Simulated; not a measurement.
## Sr2C (model cell, started as antifluorite), mode at q = (0.25, -0.5, -0.25) of 18.0i cm⁻¹, pattern of space group no. 142: energy from the parent against largest atomic shift, fitted and tested on a withheld row

System: Sr2C (model cell, started as antifluorite), mode at q = (0.25, -0.5, -0.25) of 18.0i cm⁻¹, pattern of space group no. 142, 4 C and 8 Sr in the cell. Cell as run: a = 6.617, b = 6.617, c = 8.105 Å, angles 65.9, 65.9, 90.0°, 12 atoms. From the study “What Sr2C (model cell, started as antifluorite) distorts into”.

Method: DFT PBEsol, scalar-relativistic, plane waves, PAW. Settings shared by all rows: cutoff 420 eV, Methfessel-Paxton occupations, smearing width 0.2 eV. How so shallow a well moves with the k mesh was not tested. Each path keeps the symmetry of its pattern, so a lower phase may lie along a pattern not tried. The starting cell was built on a prototype and not taken from a measurement, so the phase need not exist.

Computed values, one withheld:

| largest atomic shift (Å) | energy from the parent (meV/atom) |
| --- | --- |
| 0 | 0.00 |
| 0.04 | -0.06 |
| 0.08 | ? |
| 0.14 | -0.53 |
| 0.22 | -0.50 |
| 0.32 | 1.94 |
| 0.45 | 13.80 |

Choose a law, fit it, and give the withheld energy from the parent (largest atomic shift = 0.08 Å).

**Law.** Measured from the parent, where it is zero, the energy is expanded in even powers of the amplitude, as for a mode whose two signs are alike. In symbols, E = c2 u² + c4 u⁴ + c6 u⁶, with energy from the parent in meV/atom.

**Fit.** Least squares on 5 rows gives c2 = -38.3591, c4 = 594.181 and c6 = -336.891.

| largest atomic shift (Å) | computed | fit | computed − fit |
| --- | --- | --- | --- |
| 0.04 | -0.06 | -0.060 | 0.000 |
| 0.14 | -0.53 | -0.526 | -0.004 |
| 0.22 | -0.50 | -0.503 | 0.003 |
| 0.32 | 1.94 | 1.941 | -0.001 |
| 0.45 | 13.80 | 13.800 | 0.000 |

The quadratic term is negative, so the parent is unstable along this mode; the fit's minimum lies at u = 0.182 Å, 0.631 meV/atom down.

**Prediction.** At largest atomic shift = 0.08 Å the law predicts -0.221 meV/atom. The computed value is -0.22 meV/atom, within one unit of its last digit of the prediction. The row lies between fitted rows, so this is an interpolation. The miss is of the size of the rounding of the printed values.

Wall times in the study that this comes from, which may hold more runs than are used here (PBEsol, Sr2C, cutoff 420 eV), all on 4 threads of Arm Neoverse V2, shared host:

| run | atoms | k-mesh | q-mesh | runs | wall time |
| --- | --- | --- | --- | --- | --- |
| SCF | 3 | 6×6×6 | – | 1 | 0.38 s |
| cell relaxation | 3 | 6×6×6 | – | 1 | 2.3 s |
| cell relaxation | 3 | 12×12×12 | – | 2 | 2.7 to 4.6 s each |
| DFPT phonons | 3 | 12×12×12 | – | 1 | 12 s |
| DFPT phonons | 3 | 12×12×12 | 4×4×4 | 1 | 6.1 min |
| SCF | 6 | 8×8×6 | – | 8 | 3 to 3.4 s each |
| cell relaxation | 6 | 8×8×6 | – | 2 | 7.7 to 32 s each |
| DFPT phonons | 6 | 8×8×6 | – | 1 | 57 s |
| SCF | 12 | 6×6×6 | – | 7 | 6.3 to 6.9 s each |

[Hosts, paths, dates, database ids (printed as entryN), source tags and the programs' standing remarks are cut or masked in the printed files.]
